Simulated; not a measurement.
# λ, α²F and ρ(T) of TePd (P6_3/mmc), part 2 of 3

Wanted: the electron–phonon coupling λ, α²F(ω) and the phonon-limited resistivity of TePd (P6_3/mmc), on meshes from cheap to dear.

DFT PBEsol, scalar-relativistic, plane waves, PAW; PAW set soft_1.

So far. Step 2 (Relaxation): The largest force is now zero by symmetry and the largest stress component 0.026 GPa. Step 3 (Relaxing tightly for phonons): The largest force is now zero by symmetry and the largest stress component 9.6e-5 GPa, small enough for phonons. The relaxed cell has a = 4.157, c = 5.612 Å (conventional setting).

### 4. Resistivity: q 3×3×2, k 6×6×4, scattering 12×12×8

Phonons, couplings and the Boltzmann equation in one run.

File input.yaml:

```yaml
crystal:
  lattice:
    - [4.1571954573, 0.0, 0.0]
    - [-2.0785977286, 3.6002368745, 0.0]
    - [0.0, 0.0, 5.6118397894]
  atoms:
    - { symbol: Te, position: [0.3333333333, 0.6666666667, 0.25] }
    - { symbol: Te, position: [0.6666666667, 0.3333333333, 0.75] }
    - { symbol: Pd, position: [0.0, 0.0, 0.0] }
    - { symbol: Pd, position: [0.0, 0.0, 0.5] }
kpoints:
  mp_grid: { grid: [6, 6, 4] }
hamiltonian:
  xc: pbesol
  pseudopotentials: { kind: paw, paw: { folder: soft_1 }, xc_functional: pbe }
scf:
  occupations: { method: methfessel_paxton, width: 0.2 }
output:
  eigenvalues: true
phonons:
  method: dfpt
  qmesh: [3, 3, 2]
  temperatures: { t_max: 1000, t_step: 50 }
  qpath:
    path:
      - [[0.0, 0.0, 0.0], [0.5, 0.0, 0.0], [0.33333333, 0.33333333, 0.0], [0.0, 0.0, 0.0], [0.0, 0.0, 0.5], [0.5, 0.0, 0.5], [0.33333333, 0.33333333, 0.5], [0.0, 0.0, 0.5]]
      - [[0.5, 0.0, 0.5], [0.5, 0.0, 0.0]]
    npoints: 6
  electrical_resistivity:
    mesh: [12, 12, 8]
    temperatures: [20.0, 50.0, 80.0, 100.0, 150.0, 200.0, 273.0, 300.0, 400.0, 500.0, 600.0, 800.0]
  superconductivity: { mesh: [12, 12, 8] }
```

Command:

```
> dft run input.yaml --threads 16 --pin off --max-ram 92160MiB --backend cuda --events-out ev --progress --plain --runs-dir out --max-vram 78GiB
```

Numbers of over 12 decimals in the logs are rounded to 6 here.

Log:

```text
Warning: phonons: the dynamical matrix that this run interpolates holds no multipole term above the dipole-dipole one, and a site of this crystal is no centre of inversion, so its interpolated transverse optical and acoustic branches and sound speeds can stay off near Gamma, and the density of states and the thermodynamics with them. What a run solves at a wave vector of phonons.qpoints, Gamma apart, where the deck admits one, is free of this, and under fd what a larger phonons.supercell samples
[...]
Crystal: 4 atoms, lattice volume = 83.992 Å³
Basis set: ecut = 420 eV, 1633 PW (Γ), exchange–correlation on 60×60×80 points (8 copies of the dense FFT grid, shifted against one another)
Bands: 41, of which v1, the nominal top of the filled ones, is band 34 counted from 1 (33 counted from 0)
Symmetry: 24 space group operations
k-points: 21 of 144
[...]
SCF iter   1: F=—  HF=-27622.803110 eV  |F-HF|=—  |Δ(HF+E_count)|=         —  Δρ=1.47e-1  dr2=2.65e1  ethr=3.10e-3  ⟨swp⟩=8.9  Hψ=3951  notcnv=0
[...]
SCF iter   2: F=—  HF=-27619.093723 eV  |F-HF|=—  |Δ(HF+E_count)|=    3.71e0  S|Δr|=    0.00e0  Δρ=6.17e-2  dr2=5.38e0  ethr=3.10e-3  ⟨swp⟩=2.7  Hψ=1861  notcnv=0  defer=21
[...]
SCF iter  12: F=-27618.100354 eV  HF=-27618.100354 eV  |F-HF|=7.28e-12  |Δ(HF+E_count)|=  7.28e-12  S|Δr|=    0.00e0  Δρ=7.10e-8  dr2=3.74e-12  ethr=1.00e-12  ⟨swp⟩=13.6  Hψ=4892  notcnv=0
SCF 1 converged in 12 iterations: F = -27618.100354 eV  dr2 = 3.74e-12
[...]
SCF iter   1: F=—  HF=-27618.100052 eV  |F-HF|=—  |Δ(HF+E_count)|=         —  Δρ=4.14e-7  dr2=9.70e-11  ethr=1.01e-7  ⟨swp⟩=3.0  Hψ=5877  notcnv=0
eigensolver tolerance schedule: the retry pair's looser diagonalisation over-reported the residual by 707339.18 of it (diagonalisation noise at an unbounded share of the residual, at the tolerance the schedule requests for it); recorded, not acted on — ethr = c·dr2/N_el stays at c = 1.0e-1
[...]
SCF iter   2: F=—  HF=-27618.100354 eV  |F-HF|=—  |Δ(HF+E_count)|=   3.02e-4  S|Δr|=    0.00e0  Δρ=4.65e-7  dr2=1.08e-10  ethr=1.00e-12  ⟨swp⟩=4.0  Hψ=2611  notcnv=0
[...]
SCF 2 converged in 5 iterations: F = -27618.100354 eV  dr2 = 1.20e-12
[...]
SCF 3 converged in 12 iterations: F = -27618.100354 eV  dr2 = 3.77e-12
[...]
SCF converged after 12 iterations
[...]
mean free path at 50 K (of a tensor a third of its trace): 48.7 nm by what each carries, 38.9 by the Fermi surface alone
  Hall coefficient in a weak field at 50 K (a third of the trace): -1.350e-11 m³/C (how far it moves between the two finest meshes is not known); by each state's relaxation time: 4.544e-13 m³/C; by a constant relaxation time: 5.124e-11 m³/C
[...]
the resistivity times a path that all electrons share, by the Fermi surface of the deck's mesh alone (a third of the trace): 1.288e-15 Ω·m²
  not converged in the mesh (λ; λ_tr; the resistivity at 20 K by 39.58 %; the resistivity at 50 K by 35.86 %; the resistivity at 80 K by 31.87 %; the resistivity at 100 K by 29.20 %; the resistivity at 150 K by 23.46 %; the resistivity at 200 K by 19.09 %; the resistivity at 273 K by 17.43 %; the resistivity at 300 K by 19.25 %; the resistivity at 400 K by 24.47 %; the resistivity at 500 K by 28.05 %; the resistivity [...]
  vibrations of 18 cells: unjudged by the run; compare a larger repeat
  the changes of the potential over all sites missed a rigid shift's by 0.00 % (the site terms' by 0.01 %)
  at the force constants' own smearing the fine mesh and the k-points of their solves give squared frequencies that differ by 49.2 % of the larger at the most, at (0, 0.3333, 0)
--- Superconductivity: potentials and phonons of a 3×3×2 supercell ---
           mesh         λ    ħω_log (meV)  μ* declared at (meV)
        12×12×8    0.9170           9.753               11.511
          6×6×4    0.5390           9.615               11.420
  λ by the species' shares of the modes' patterns: Te 0.4735, Pd 0.4435
  with the Fermi level up to 24.4 meV (the hardest mode) off, states and modes as they are: density of states 0.9654 to 2.0692 /eV of one spin and cell, λ 0.5362 to 1.1141
  transition temperature on the deck's mesh (K), isotropic and anisotropic, restricted to the Fermi surface (FSR) and over the full bandwidth (FBW), and the last with the density of states resolved in a narrower window:
        μ*   McMillan   Allen–Dynes      iso. FSR      iso. FBW    aniso. FSR    aniso. FBW  narrow window
      0.08      7.598         8.074         7.778         7.312         7.909         7.430          7.380
      0.10      6.848         7.237         6.858         6.511         6.992         6.637          6.590
      0.12      6.116         6.434         5.988         5.727         6.127         5.861          5.825
      0.13      5.759         6.046         5.574         5.344         5.714         5.480          5.452
      0.14      5.408         5.666         5.173         4.967         5.315         5.106          5.087
      0.16      4.727         4.935         4.416         4.235         4.560         4.380          4.383
      0.20      3.462         3.594         3.086         2.888         3.230         3.040          3.096
  isotope coefficients −∂ln Tc/∂ln M under μ* = 0.13, the force constants as they are, of the isotropic transitions restricted to the Fermi surface and over the full bandwidth: Te 0.212 and 0.193, Pd 0.226 and 0.206
  gaps at the Fermi level over the full bandwidth under μ* = 0.1, 1.659 K: 0.721 to 1.415 meV
[...]
not converged in the mesh (λ, the transition temperature): between neighbouring meshes, the two finest first, λ moves by 41.22 % and the anisotropic transition temperature over the full bandwidth at μ* = 0.13 by 79.37 %; converged means that the two finest part by at most 2.00 % and 5.00 %
  vibrations of 18 cells: unjudged by the run; compare a larger repeat
[...]
```

Wall time 41 s (1 × NVIDIA GB200 with 16 threads of Arm Neoverse V2, shared host); peak memory 4.7 GiB.

Numbers from this step:

* zero point energy: 0.07790 eV/cell
* share of imaginary modes in the plain interpolation between solved wavevectors: 0
* highest frequency, solved or plainly interpolated: 194.5 cm⁻¹
* Debye temperature (second moment): 208 K
* resistivity at 300 K: 24.91 μΩ cm, mean of the axes
* coupling constant λ: 0.917
* density of states at the Fermi level: 1.693 states/eV a spin and cell
* log mean phonon energy ħω_log: 9.753 meV
* transport coupling constant λ_tr: 0.9676, 0.9676, 1.006 (xx, yy, zz)
* Drude plasma energy: 5.08, 5.08, 6.561 eV (xx, yy, zz)
* resistivity times mean free path: 15.03, 15.03, 8.585 × 10⁻¹⁶ Ω m² (xx, yy, zz)
* second-moment phonon energy ħω₂: 11.51 meV

The Eliashberg function α²F has structure finer than the step of the table below, so its rows give means over 0.5 meV, whole bins alone (the curve runs from 0.095 to 24.3 meV). Peaks (meV: height): α²F 6.96: 0.576, 9.44: 0.485, 13.06: 0.528, 14.59: 0.848, 17.45: 0.480, 18.59: 0.305; α²F tr 6.96: 0.680, 9.44: 0.488, 11.35: 0.364, 13.06: 0.601, 14.59: 0.913, 17.45: 0.440, 18.59: 0.327.

The Eliashberg function α²F by phonon energy; means over each step:

```
phonon energy (meV)      α²F   α²F tr
                0.5   4.4e-5   8.3e-6
                1.0   4.6e-4   2.6e-4
                1.5  0.00240  0.00136
                2.0  0.00578  0.00338
                2.5  0.00919  0.00642
                3.0   0.0136   0.0121
                3.5   0.0212   0.0217
                4.0   0.0363   0.0393
                4.5   0.0702   0.0780
                5.0    0.121    0.134
                5.5    0.151    0.168
                6.0    0.174    0.203
                6.5    0.301    0.367
                7.0    0.499    0.591
                7.5    0.434    0.467
                8.0    0.356    0.345
                8.5    0.229    0.229
                9.0    0.401    0.384
                9.5    0.442    0.422
               10.0    0.195    0.185
               10.5    0.123    0.145
               11.0    0.209    0.250
               11.5    0.227    0.272
               12.0    0.282    0.298
               12.5    0.460    0.493
               13.0    0.480    0.559
               13.5    0.346    0.426
               14.0    0.437    0.533
               14.5    0.690    0.768
               15.0    0.618    0.657
               15.5    0.450    0.409
               16.0    0.223    0.189
               16.5    0.246    0.196
               17.0    0.339    0.287
               17.5    0.410    0.387
               18.0    0.164    0.180
               18.5    0.222    0.233
               19.0   0.0625   0.0701
               19.5   0.0310   0.0406
               20.0   0.0274   0.0379
               20.5   0.0256   0.0347
               21.0   0.0277   0.0340
               21.5   0.0306   0.0338
               22.0   0.0345   0.0352
               22.5   0.0373   0.0371
               23.0   0.0446   0.0445
               23.5   0.0444   0.0486
               24.0   0.0467   0.0557
```

Resistivity, by row:

| T (K) | ρ_xx (μΩ cm) | ρ_yy | ρ_zz | ρ by Ziman's lowest order, mean | ρ by relaxation times, mean | within 2 % of the coarser mesh |
| --- | --- | --- | --- | --- | --- | --- |
| 20 | 0.3388 | 0.3388 | 0.2003 | 0.4424 | 0.2927 | no |
| 50 | 3.794 | 3.794 | 2.282 | 3.671 | 3.209 | no |
| 80 | 7.879 | 7.879 | 4.849 | 7.204 | 6.64 | no |
| 100 | 10.27 | 10.27 | 6.372 | 9.341 | 8.647 | no |
| 150 | 15.42 | 15.42 | 9.664 | 14.11 | 12.96 | no |
| 200 | 19.97 | 19.97 | 12.58 | 18.41 | 16.75 | no |
| 273 | 26.16 | 26.16 | 16.56 | 24.24 | 21.91 | no |
| 300 | 28.38 | 28.38 | 17.99 | 26.32 | 23.76 | no |
| 400 | 36.38 | 36.38 | 23.15 | 33.79 | 30.42 | no |
| 500 | 44.21 | 44.21 | 28.2 | 41.03 | 36.94 | no |
| 600 | 51.92 | 51.92 | 33.19 | 48.12 | 43.37 | no |
| 800 | 67.17 | 67.17 | 43.08 | 62.07 | 56.09 | no |

The run reports squared frequencies that differ by up to 49 % between the solve mesh and the fine mesh. By its own test the run is not converged in the mesh. λ = 0.917 and 24.9 μΩ cm at 300 K. The run's own test puts 19 % between its two finest meshes on the component of the resistivity at 300 K that moves most, so it is not converged. By the run's own test λ moves by 41 % between its two finest scattering meshes.

### 5. Electron–phonon run: q 3×3×2, k 9×9×6, scattering 12×12×8

The next rung changes the k mesh of the density and its response.

Changes to input.yaml since step 4:

```diff
@@ -11,3 +11,3 @@
 kpoints:
-  mp_grid: { grid: [6, 6, 4] }
+  mp_grid: { grid: [9, 9, 6] }
 hamiltonian:
```

The mesh is denser.

Log:

```text
[...]
Crystal: 4 atoms, lattice volume = 83.992 Å³
Basis set: ecut = 420 eV, 1633 PW (Γ), exchange–correlation on 60×60×80 points (8 copies of the dense FFT grid, shifted against one another)
Bands: 41, of which v1, the nominal top of the filled ones, is band 34 counted from 1 (33 counted from 0)
Symmetry: 24 space group operations
k-points: 48 of 486
[...]
0.12      5.602         5.872         5.443         5.805         5.587         5.969          5.944
      0.13      5.251         5.493         5.042         5.396         5.188         5.563          5.545
      0.14      4.908         5.125         4.657         4.995         4.804         5.163          5.155
      0.16      4.244         4.417         3.932         4.218         4.080         4.389          4.403
      0.20      3.027         3.133         2.674         2.801         2.820         2.971          3.036
[...]
vibrations of 18 cells: unjudged by the run; compare a larger repeat
[...]
[key lines of the parts left out:]
SCF converged after 12 iterations
```

Wall time 42 s (1 × NVIDIA GB200 with 16 threads); peak memory 4.7 GiB.

Numbers from this step:

- zero point energy: 0.07918 eV/cell
- highest frequency, solved or plainly interpolated: 194.8 cm⁻¹
- Debye temperature (second moment): 210 K
- resistivity at 300 K: 25.28 μΩ cm, mean of the axes
- coupling constant λ: 0.875
- density of states at the Fermi level: 1.601 states/eV a spin and cell
- log mean phonon energy ħω_log: 9.781 meV
- transport coupling constant λ_tr: 0.9198, 0.9198, 0.964 (xx, yy, zz)
- Drude plasma energy: 5.062, 5.062, 6.546 eV (xx, yy, zz)
- resistivity times mean free path: 15.21, 15.21, 8.62 × 10⁻¹⁶ Ω m² (xx, yy, zz)
- second-moment phonon energy ħω₂: 11.50 meV

The Eliashberg function α²F has structure finer than the step of the table below, so its rows give means over 0.5 meV, whole bins alone (the curve runs from 0.095 to 24.2 meV). Peaks (meV: height): α²F 6.93: 0.541, 9.59: 0.503, 11.30: 0.289, 13.01: 0.504, 14.53: 0.791, 17.57: 0.453, 18.52: 0.295; α²F tr 6.93: 0.630, 9.59: 0.478, 11.30: 0.372, 13.01: 0.559, 14.53: 0.856, 17.57: 0.429, 18.52: 0.305.

Eliashberg function α²F against phonon energy; means over each step:

```csv
phonon energy (meV),α²F,α²F tr
0.5,4.5e-5,8.5e-6
1.0,4.1e-4,2.0e-4
1.5,0.00211,0.00115
2.0,0.00517,0.00301
2.5,0.00823,0.00569
3.0,0.0123,0.0107
3.5,0.0194,0.0195
4.0,0.0327,0.0345
4.5,0.0616,0.0676
5.0,0.110,0.122
5.5,0.147,0.163
6.0,0.170,0.195
6.5,0.280,0.334
7.0,0.480,0.559
7.5,0.424,0.458
8.0,0.351,0.339
8.5,0.227,0.219
9.0,0.358,0.350
9.5,0.413,0.407
10.0,0.197,0.190
10.5,0.118,0.141
11.0,0.206,0.250
11.5,0.224,0.262
12.0,0.305,0.330
12.5,0.447,0.485
13.0,0.448,0.514
13.5,0.316,0.390
14.0,0.443,0.528
14.5,0.674,0.747
15.0,0.562,0.602
15.5,0.407,0.377
16.0,0.223,0.184
16.5,0.265,0.207
17.0,0.319,0.277
17.5,0.376,0.360
18.0,0.131,0.150
18.5,0.198,0.212
19.0,0.0651,0.0731
19.5,0.0317,0.0395
20.0,0.0281,0.0364
20.5,0.0261,0.0331
21.0,0.0279,0.0327
21.5,0.0302,0.0325
22.0,0.0333,0.0339
22.5,0.0350,0.0360
23.0,0.0424,0.0444
23.5,0.0416,0.0482
```

By its own test the run is not converged in the mesh. λ = 0.875 and 25.3 μΩ cm at 300 K, against 0.917 and 24.9 in the run with q 3×3×2, k 6×6×4, scattering 12×12×8 (-4.6 % and +1.5 %). The run's own test puts 19 % between its two finest meshes on the component of the resistivity at 300 K that moves most, more than that change; on the next coarser mesh the mean ρ changes by +1.3 % between the two runs, against +1.5 % on the finest. By the run's own test λ moves by 38 % between its two finest scattering meshes.

### 6. Resistivity: q 3×3×2, k 9×9×6, scattering 18×18×12

The next rung changes the scattering mesh, which samples the Fermi surface.

Changes to input.yaml since step 5:

```diff
@@ -29,4 +29,4 @@
   electrical_resistivity:
-    mesh: [12, 12, 8]
+    mesh: [18, 18, 12]
     temperatures: [20.0, 50.0, 80.0, 100.0, 150.0, 200.0, 273.0, 300.0, 400.0, 500.0, 600.0, 800.0]
-  superconductivity: { mesh: [12, 12, 8] }
+  superconductivity: { mesh: [18, 18, 12] }
```

Log:

```text
[...]
Crystal: 4 atoms, lattice volume = 83.992 Å³
Basis set: ecut = 420 eV, 1633 PW (Γ), exchange–correlation on 60×60×80 points (8 copies of the dense FFT grid, shifted against one another)
Bands: 41, of which v1, the nominal top of the filled ones, is band 34 counted from 1 (33 counted from 0)
Symmetry: 24 space group operations
k-points: 48 of 486
[...]
0.12      2.649         2.730         2.446         2.448         2.583         2.582          2.580
      0.13      2.380         2.450         2.168         2.167         2.303         2.299          2.300
      0.14      2.125         2.184         1.909         1.905         2.041         2.035          2.038
      0.16      1.655         1.697         1.448         1.439         1.573         1.562          1.570
      0.20      0.896         0.916         0.750         0.733         0.853         0.835          0.850
[...]
vibrations of 18 cells: unjudged by the run; compare a larger repeat
[...]
[key lines of the parts left out:]
SCF converged after 12 iterations
```

Wall time 69 s (1 × NVIDIA GB200 with 16 threads); peak memory 4.7 GiB.

Numbers from this step:

```yaml
resistivity_at_300_k: 23.44 μΩ cm, mean of the axes
coupling_constant_lambda: 0.6494
density_of_states_at_the_fermi_level: 1.186 states/eV a spin and cell
log_mean_phonon_energy_omega_log: 9.686 meV
transport_coupling_constant_lambda_tr: 0.6807, 0.6807, 0.7356 (xx, yy, zz)
drude_plasma_energy: 5.28, 5.28, 6.72 eV (xx, yy, zz)
resistivity_times_mean_free_path: 13.82, 13.82, 8.119 × 10⁻¹⁶ Ω m² (xx, yy, zz)
second_moment_phonon_energy_omega: 11.43 meV
```

Phonon-limited, linearised Boltzmann equation on a 18x18x12 mesh. Table of resistivity by temperature; values in μΩ cm:

```
temperature (K)  along x  along z
             20    0.228    0.137
             50     2.74     1.74
             80     6.08     3.94
            100     8.24     5.37
            150     13.3     8.69
            200     17.9     11.8
            273     24.2     15.9
            300     26.4     17.4
            400     34.3     22.6
            500     41.9     27.6
            600     49.3     32.5
            800     63.7     42.2
```

By its own test the run is not converged in the mesh. λ = 0.649 and 23.4 μΩ cm at 300 K, against 0.875 and 25.3 in the run with q 3×3×2, k 9×9×6, scattering 12×12×8 (-25.8 % and -7.3 %). The run's own test puts 21 % between its two finest meshes on the component of the resistivity at 300 K that moves most, more than that change.

(Continued in part 3 of 3.)

[Logs are printed without paths, hosts, clocks, repeated set-up lines and the standing remarks that a program may print on its own settings, such as how far it seeks lower states.]

[Hosts, paths, dates, database ids (printed as entryN), source tags and the programs' standing remarks are cut or masked in the printed files.]
